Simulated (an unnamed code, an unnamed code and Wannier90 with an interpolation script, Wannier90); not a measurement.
# BaTiO3 (Barioperovskite): what limits a Wannier interpolation of GW

How do the Wannier model and the GW settings move the interpolated bands of BaTiO3 (Barioperovskite)?

Calculated with Wannier90 4.0.3; maximally localised Wannier functions from the overlaps of LDA states (plane waves, PAW).

## (1) Set-up

It takes space group Amm2 (No. 38, orthorhombic). The conventional cell has a = 3.986 Å, b = 5.674 Å, c = 5.690 Å, α = 90.00°, β = 90.00°, γ = 90.00°. Ba has 12 O at 2.77 to 2.92 Å nearest. Nearest to Ti lie 6 O at 1.93 to 2.09 Å. Nearest to O lie 2 Ti at 2.00 Å and 4 Ba at 2.77 to 2.92 Å. O has 2 Ti at 1.93 to 2.09 Å and 4 Ba at 2.81 to 2.84 Å nearest. Farther neighbours and most contacts between anions are not listed.

The cell and positions come from the Crystallography Open Database and are kept as given unless a step says otherwise. Spin-orbit coupling is left out unless a step names it.

## (2) Wannier model on 8×8×8, by Wannier90

Localised functions give a small Hamiltonian that interpolates between mesh points at no cost.

The input, w.win:

```
num_iter = 1200
conv_tol = 1.0e-8
conv_window = 5
dis_num_iter = 4000
dis_conv_tol = 1.0e-8
dis_mix_ratio = 0.7
write_hr = true
use_ws_distance = false
num_print_cycles = 50
! dft wannier90 interface
! projections by site (counted from 0) and shell: 2 2P, 3 2P, 4 2P, 1 3D
! states of the run's bands (counted from 1): 1-31
num_bands = 31
num_wann  = 14
dis_win_min = 5.25
dis_win_max = 18.61
dis_froz_min = 5.25
dis_froz_max = 13.99
guiding_centres = true

begin unit_cell_cart
Ang
                   3.9855                      0.0                      0.0
                      0.0                   2.8369                  2.84515
                      0.0                  -2.8369                  2.84515
end unit_cell_cart

begin atoms_frac
Ba                       0.0                      0.0                      0.0
Ti                       0.5                   0.5124                   0.5124
O                        0.0                   0.4874                   0.4874
O                        0.5                  0.50524                  0.99184
O                        0.5                  0.99184                  0.50524
end atoms_frac

mp_grid = 8 8 8

[... the mesh's points ...]
```

The run is started by

```
$ OMP_NUM_THREADS=1 mpirun -n 8 wannier90.x w > wannier90.x.log
```

Numbers of over 12 decimals in the logs are rounded to 6 here.

What it wrote:

```text
TEM
                                    ------

                              Lattice Vectors (Ang)
                    a_1     3.985500   0.000000   0.000000
                    a_2     0.000000   2.836900   2.845150
                    a_3     0.000000  -2.836900   2.845150

                   Unit Cell Volume:      64.33718  (Ang^3)

                        Reciprocal-Space Vectors (Ang^-1)
                    b_1     1.576511   0.000000  -0.000000
                    b_2    -0.000000   1.107403   1.104192
                    b_3     0.000000  -1.107403   1.104192

 *----------------------------------------------------------------------------*
 |   Site       Fractional Coordinate          Cartesian Coordinate (Ang)     |
 +----------------------------------------------------------------------------+
 | ba   1   0.00000   0.00000   0.00000   |    0.00000   0.00000   0.00000    |
 | ti   1   0.50000   0.51240   0.51240   |    1.99275   0.00000   2.91571    |
 | o    1   0.00000   0.48740   0.48740   |    0.00000  -0.00000   2.77345    |
 | o    2   0.50000   0.50524   0.99184   |    1.99275  -1.38044   4.25942    |
 | o    3   0.50000   0.99184   0.50524   |    1.99275   1.38044   4.25942    |
 *----------------------------------------------------------------------------*
                                ------------
                                K-POINT GRID
                                ------------

             Grid size =  8 x  8 x  8      Total points =  512

 *---------------------------------- MAIN ------------------------------------*
 |  Number of Wannier Functions               :                14             |
 |  Number of Objective Wannier Functions     :                14             |
 |  Number of input Bloch states              :                31             |
 |  Output verbosity (1=low, 5=high)          :                 1             |
 |  Timing Level (1=low, 5=high)              :                 1             |
 |  Optimisation (0=memory, 3=speed)          :                 3             |
 |  Length Unit                               :               Ang             |
 |  Post-processing setup (write *.nnkp)      :                 F             |
 |  Using Gamma-only branch of algorithms     :                 F             |
 *----------------------------------------------------------------------------*
 *------------------------------- WANNIERISE ---------------------------------*
 |  Total number of iterations                :              1200             |
 |  Number of CG steps before reset           :                 5             |
 |  Trial step length for line search         :             2.000             |
 |  Convergence tolerence                     :         0.100E-07             |
 |  Convergence window                        :                 5             |
[...]
------------------------------------------------------------------------------
 Initial State
  WF centre and spread    1  ( -0.000000, -0.000000,  2.746344 )     1.33147410
  WF centre and spread    2  ( -0.000000, -0.000000,  2.764177 )     0.84751919
  WF centre and spread    3  ( -0.000000,  0.000000,  2.775644 )     1.33865601
[...]
Sum of centres and spreads ( 21.920250,  0.000000, 48.459654 )    15.21226274

      0     0.152E+02     0.0000000000       15.2122627431       1.05  <-- CONV
        O_D=      0.0012586 O_OD=      0.4982201 O_TOT=     15.2122627 <-- SPRD
 ------------------------------------------------------------------------------
 Cycle:      1
[...]
Sum of centres and spreads ( 21.920250,  0.000000, 48.459665 )    15.15219394

      1    -0.601E-01     0.1103595761       15.1521939359       1.07  <-- CONV
        O_D=      0.0013478 O_OD=      0.4380620 O_TOT=     15.1521939 <-- SPRD
 Delta: O_D=  0.8924582E-04 O_OD= -0.6015805E-01 O_TOT= -0.6006881E-01 <-- DLTA
 ------------------------------------------------------------------------------
 Cycle:     50
[...]
Sum of centres and spreads ( 21.920250,  0.000000, 48.459533 )    15.02299281

     50    -0.588E-08     0.0000565051       15.0229928072       1.91  <-- CONV
        O_D=      0.0006979 O_OD=      0.3095108 O_TOT=     15.0229928 <-- SPRD
 Delta: O_D= -0.1641295E-08 O_OD= -0.4237808E-08 O_TOT= -0.5879102E-08 <-- DLTA
 ------------------------------------------------------------------------------

             <<<     Delta < 1.000E-08  over  5 iterations     >>>
             <<< Wannierisation convergence criteria satisfied >>>

 Final State
[...]
WF centre and spread   13  (  1.992750,  0.000000,  2.930470 )     0.83531222
  WF centre and spread   14  (  1.992750, -0.000000,  2.914693 )     1.01599180
  Sum of centres and spreads ( 21.920250,  0.000000, 48.459532 )    15.02299280

         Spreads (Ang^2)       Omega I      =    14.712784099
        ================       Omega D      =     0.000697858
                               Omega OD     =     0.309510844
    Final Spread (Ang^2)       Omega Total  =    15.022992801
 ------------------------------------------------------------------------------

 Writing checkpoint file w.chk... done

 *---------------------------------------------------------------------------*
 |                               PLOTTING                                    |
 *---------------------------------------------------------------------------*

 All done: wannier90 exiting
```

Hardware: 8 MPI ranks of Arm Neoverse V1, shared host.

Numbers from this step:

```
gauge-invariant spread     : 14.71 Å²
diagonal spread            : 6.98e-4 Å²
off-diagonal spread        : 0.3095 Å²
total spread               : 15.02 Å²
disentanglement steps      : 117
r.m.s. interpolation error : 9.59e-5 eV
r.m.s. error near the gap  : 9.98e-5 eV
```

Near the gap the model misses directly solved bands by 0.1 meV r.m.s. and by 1 meV at most in the window tested. This tests the starting bands, not the corrections carried with them.

## (3) Wannier model on 8×8×8, by the program's own minimiser

This step: maximally localised Wannier functions, LDA, plane waves, PAW.

The input, input.yaml:

```yaml
crystal:
  lattice:
    - [3.9855, 0.0, 0.0]
    - [0.0, 2.8369, 2.84515]
    - [0.0, -2.8369, 2.84515]
  atoms:
    - { symbol: Ba, position: [0.0, 0.0, 0.0] }
    - { symbol: Ti, position: [0.5, 0.5124, 0.5124] }
    - { symbol: O, position: [0.0, 0.4874, 0.4874] }
    - { symbol: O, position: [0.5, 0.50524, 0.99184] }
    - { symbol: O, position: [0.5, 0.99184, 0.50524] }
kpoints:
  mp_grid: { grid: [4, 4, 4] }
hamiltonian:
  xc: lda
scf:
  occupations: { method: fixed }
  n_extra_bands: 34
output:
  wannier:
    kmesh: [8, 8, 8]
    projections: [{ species: O, l: p, shell: 2 }, { species: Ti, l: d, shell: 3 }]
    minimise: true
    write_hr: true
    seedname: w
    conv_tol: 1.0e-06
    max_iter: 20000
    stability_check: false
    disentanglement:
      window: [5.25, 18.61]
      frozen_window: [5.25, 13.99]
      conv_tol: 1.0e-08
```

The run is started by

```
$ dft run input.yaml --threads 8 --pin off --max-ram 18432MiB --backend cpu --events-out ev --progress --plain --runs-dir out
```

What it wrote:

```text
scf.n_extra_bands = 34 over 20 filled bands (N_el = 40.0): the run solves 54 bands
Engine: dft, aarch64-unknown-linux-gnu
Pseudopotentials: kind: paw
Pseudopotential: Ba, paw, valence charge 10, recommended cutoff 420 eV (normal), Ba.paw
Pseudopotential: Ti, paw, valence charge 12, recommended cutoff 420 eV (normal), Ti.paw
Pseudopotential: O, paw, valence charge 6, recommended cutoff 420 eV (normal), O.paw
Functional definition: SPW92
  exchange = slater_x
  correlation = pw_c
Crystal: 5 atoms, lattice volume = 64.337 Å³
Basis set: ecut = 420 eV, 1249 PW (Γ)
Bands: 54, of which v1, the nominal top of the filled ones, is band 20 counted from 1 (19 counted from 0)
Symmetry: 4 space group operations
Space group: Amm2 (ITA 38), of the structure as read, at distance tolerance 4.0e-5 Å
k-points: 21 of 64 (time reversal used)
Non-local potential: Ba, projectors of the file, l = 0: 3, l = 1: 2, l = 2: 2, l = 3: 2
Non-local potential: Ti, projectors of the file, l = 0: 3, l = 1: 2, l = 2: 3, l = 3: 1
Non-local potential: O, projectors of the file, l = 0: 2, l = 1: 2, l = 2: 1
PAW form: soft (Blöchl's): semilocal exchange-correlation on the pseudo side does not see the compensation charge
PAW frozen core: Ba, regenerated for the run's functional, and the local potential with it (the file was generated under x = pbe(κ = 0.804, μ = 0.219515), c = pbe(β = 0.066725))
PAW frozen core: Ti, regenerated for the run's functional, and the local potential with it (the file was generated under x = pbe(κ = 0.804, μ = 0.219515), c = pbe(β = 0.066725))
[...]
SCF 1 converged in 8 iterations: F = -9904.388729 eV  dr2 = 1.91e-8
[...]
NSCF: frozen V_eff on 108 k-points
the Wannier pass solved 108 of the 512 points of its mesh, and has the states at the others by symmetry: states obtained by the crystal's operations at points that were solved too leave a residual of 4.21e-13 eV (read by the count's bands and the next), within 1.11e-5 eV
SCF converged after 8 iterations
Free energy (F): -9904.388729 eV
Harris-Foulkes:  -9904.388729 eV  (|F-HF|=1.10e-8)
Internal energy: -9904.388729 eV  (E = F + TS)
E sigma→0 (E₀):  -9904.388729 eV
Fermi energy:    9.875317 eV
--- Per-component energies (eV) ---
  E_band       = -151.896058
  E_kinetic    = 964.492177
  E_local      = -2107.402531  (includes V_loc(G=0)·N_el)
  E_nonlocal   = 215.980049
  E_hartree    = 816.191001
  E_xc         = -484.721015
  E_vxc        = -541.942111  (∫ρ·V_xc dr)
  E_paw        = -6494.578227  (= ΣΔE_a)
  E_vpaw       = -315.411078  (= ΣTr[D̂ρ^β])
  E_aug_tail   = 0.007516  (compensation charges beyond the density's cutoff)
  E_ewald      = -2815.256928
  E_core_change = 0.899230  (= ΣΔE_core)
  E_smearing   = -0.000000  (= −TS)
  E_closure    = 0.000000  (closes the sum)
  Σ components = -9904.388729   (vs F -9904.388729, Δ=0.00e0)
--- Band table (eV; the first three rows and the last of 21) ---
  k-point 0: bands = [... 16 lower, 8.7484, 9.5552, 9.6661, 9.7125, 11.6928, 11.7568, 11.9207, 13.9748, ... 30 higher]
  k-point 1: bands = [... 16 lower, 8.4230, 8.6557, 9.2959, 9.4019, 11.8544, 12.6419, 12.6973, 14.0092, ... 30 higher]
  k-point 2: bands = [... 16 lower, 8.0266, 8.1945, 9.0852, 9.1676, 11.9199, 13.4132, 13.4411, 14.0060, ... 30 higher]
  k-point 20: bands = [... 16 lower, 7.5383, 9.8287, 9.8648, 9.8753, 14.0510, 14.0927, 14.1034, 16.5350, ... 30 higher]
Wannier search: line search 1 of at most 20000: gauge-dependent spread (as the search counts it) 0.4393769 Å², largest recent change 6.0e-2 Å² against conv_tol 1.0e-6 Å², 0 stops escaped
```

Elapsed: 11 s, on 8 threads; peak memory 1 GiB.

Numbers from this step:

```
gauge-invariant spread     : 14.71 Å²
diagonal spread            : 6.97e-4 Å²
off-diagonal spread        : 0.3095 Å²
total spread               : 15.02 Å²
least projectability       : 0.6504
localisation steps         : 37
disentanglement steps      : 113
r.m.s. interpolation error : 9.50e-5 eV
r.m.s. error near the gap  : 9.88e-5 eV
```

Near the gap the model misses directly solved bands by 0.1 meV r.m.s. and by 1 meV at most in the window tested. This tests the starting bands, not the corrections carried with them.

Frozen up to 4.12 eV; above it the model need not follow the bands. Electronic bands along the path, in eV, zero at the valence-band top; v1 is the highest filled band, c1 the lowest empty one:

| point | v4 | v3 | v2 | v1 | c1 | c2 | c3 | c4 |
| --- | --- | --- | --- | --- | --- | --- | --- | --- |
| Γ | -1.13 | -0.32 | -0.21 | -0.16 | 1.82 | 1.88 | 2.05 | 4.10 |
| halfway | -1.49 | -1.02 | -1.00 | -0.47 | 2.83 | 2.85 | 3.10 | 4.70 |
| Y | -1.65 | -0.88 | -0.84 | -0.10 | 3.55 | 3.61 | 3.96 | 5.02 |
| halfway | -1.65 | -0.88 | -0.84 | -0.10 | 3.55 | 3.61 | 3.96 | 5.02 |
| C0 | -1.65 | -0.88 | -0.84 | -0.10 | 3.55 | 3.61 | 3.96 | 5.02 |
| jump to Σ0 | -1.65 | -0.88 | -0.84 | -0.10 | 3.55 | 3.61 | 3.96 | 5.02 |
| halfway | -1.45 | -1.05 | -0.97 | -0.49 | 2.70 | 2.96 | 3.09 | 4.69 |
| Γ | -1.13 | -0.32 | -0.21 | -0.16 | 1.82 | 1.88 | 2.05 | 4.10 |
| halfway | -1.56 | -1.20 | -0.50 | -0.49 | 1.92 | 2.74 | 2.79 | 4.10 |
| Z | -1.82 | -1.74 | -0.79 | -0.74 | 1.99 | 3.51 | 3.59 | 4.08 |
| halfway | -2.17 | -0.93 | -0.59 | -0.52 | 3.31 | 3.73 | 3.81 | 5.95 |
| A0 | -2.34 | -0.05 | -0.01 | 0.00 | 4.18 | 4.22 | 4.23 | 7.64 |
| jump to E0 | -2.34 | -0.05 | -0.01 | 0.00 | 4.18 | 4.22 | 4.23 | 7.64 |
| halfway | -2.34 | -0.05 | -0.01 | 0.00 | 4.18 | 4.22 | 4.23 | 7.64 |
| T | -2.34 | -0.05 | -0.01 | 0.00 | 4.18 | 4.22 | 4.23 | 7.64 |
| halfway | -2.37 | -0.52 | -0.51 | -0.07 | 3.83 | 3.86 | 4.09 | 6.48 |
| Y | -1.65 | -0.88 | -0.84 | -0.10 | 3.55 | 3.61 | 3.96 | 5.02 |
| jump to Γ | -1.13 | -0.32 | -0.21 | -0.16 | 1.82 | 1.88 | 2.05 | 4.10 |
| halfway | -1.45 | -1.22 | -0.58 | -0.47 | 1.98 | 2.77 | 2.82 | 4.14 |
| S | -1.85 | -1.68 | -0.79 | -0.71 | 2.04 | 3.54 | 3.57 | 4.13 |
| halfway | -1.36 | -1.34 | -1.01 | -0.48 | 2.81 | 3.55 | 3.65 | 4.74 |
| R | -1.70 | -0.85 | -0.84 | -0.05 | 3.57 | 3.58 | 3.97 | 4.88 |
| halfway | -1.39 | -1.37 | -1.06 | -0.48 | 2.82 | 3.56 | 3.68 | 4.70 |
| Z | -1.82 | -1.74 | -0.79 | -0.74 | 1.99 | 3.51 | 3.59 | 4.08 |
| halfway | -2.18 | -0.92 | -0.56 | -0.52 | 3.33 | 3.76 | 3.78 | 5.95 |
| T | -2.34 | -0.05 | -0.01 | 0.00 | 4.18 | 4.22 | 4.23 | 7.64 |

The same for Kohn-Sham, solved directly:

| point | v4 | v3 | v2 | v1 | c1 | c2 | c3 | c4 |
| --- | --- | --- | --- | --- | --- | --- | --- | --- |
| Γ | -1.13 | -0.32 | -0.21 | -0.16 | 1.82 | 1.88 | 2.05 | 4.10 |
| Y | -1.65 | -0.88 | -0.84 | -0.10 | 3.55 | 3.61 | 3.96 | 4.97 |
| C0 | -1.65 | -0.88 | -0.84 | -0.10 | 3.55 | 3.61 | 3.96 | 4.97 |
| Σ0 | -1.65 | -0.88 | -0.84 | -0.10 | 3.55 | 3.61 | 3.96 | 4.97 |
| Γ | -1.13 | -0.32 | -0.21 | -0.16 | 1.82 | 1.88 | 2.05 | 4.10 |
| Z | -1.82 | -1.74 | -0.79 | -0.74 | 1.99 | 3.51 | 3.59 | 4.08 |
| A0 | -2.34 | -0.05 | -0.01 | 0.00 | 4.18 | 4.22 | 4.23 | 6.66 |
| E0 | -2.34 | -0.05 | -0.01 | 0.00 | 4.18 | 4.22 | 4.23 | 6.66 |
| T | -2.34 | -0.05 | -0.01 | 0.00 | 4.18 | 4.22 | 4.23 | 6.66 |
| Y | -1.65 | -0.88 | -0.84 | -0.10 | 3.55 | 3.61 | 3.96 | 4.97 |
| Γ | -1.13 | -0.32 | -0.21 | -0.16 | 1.82 | 1.88 | 2.05 | 4.10 |
| S | -1.85 | -1.68 | -0.79 | -0.71 | 2.04 | 3.54 | 3.57 | 4.13 |
| R | -1.70 | -0.85 | -0.84 | -0.05 | 3.57 | 3.58 | 3.97 | 4.83 |
| Z | -1.82 | -1.74 | -0.79 | -0.74 | 1.99 | 3.51 | 3.59 | 4.08 |

(Continued in part 2 of 2.)

[Paths, hosts, dates, memory and timing lines, banners, echoed tables and standing remarks are left out of the program output.]

[Logs are printed without paths, hosts, clocks, repeated set-up lines and the standing remarks that a program may print on its own settings, such as how far it seeks lower states.]

[Runs of the session that timed out or met a known fault of the program may be left out.]

[Hosts, paths, dates, database ids (printed as entryN), source tags and the programs' standing remarks are cut or masked in the printed files.]
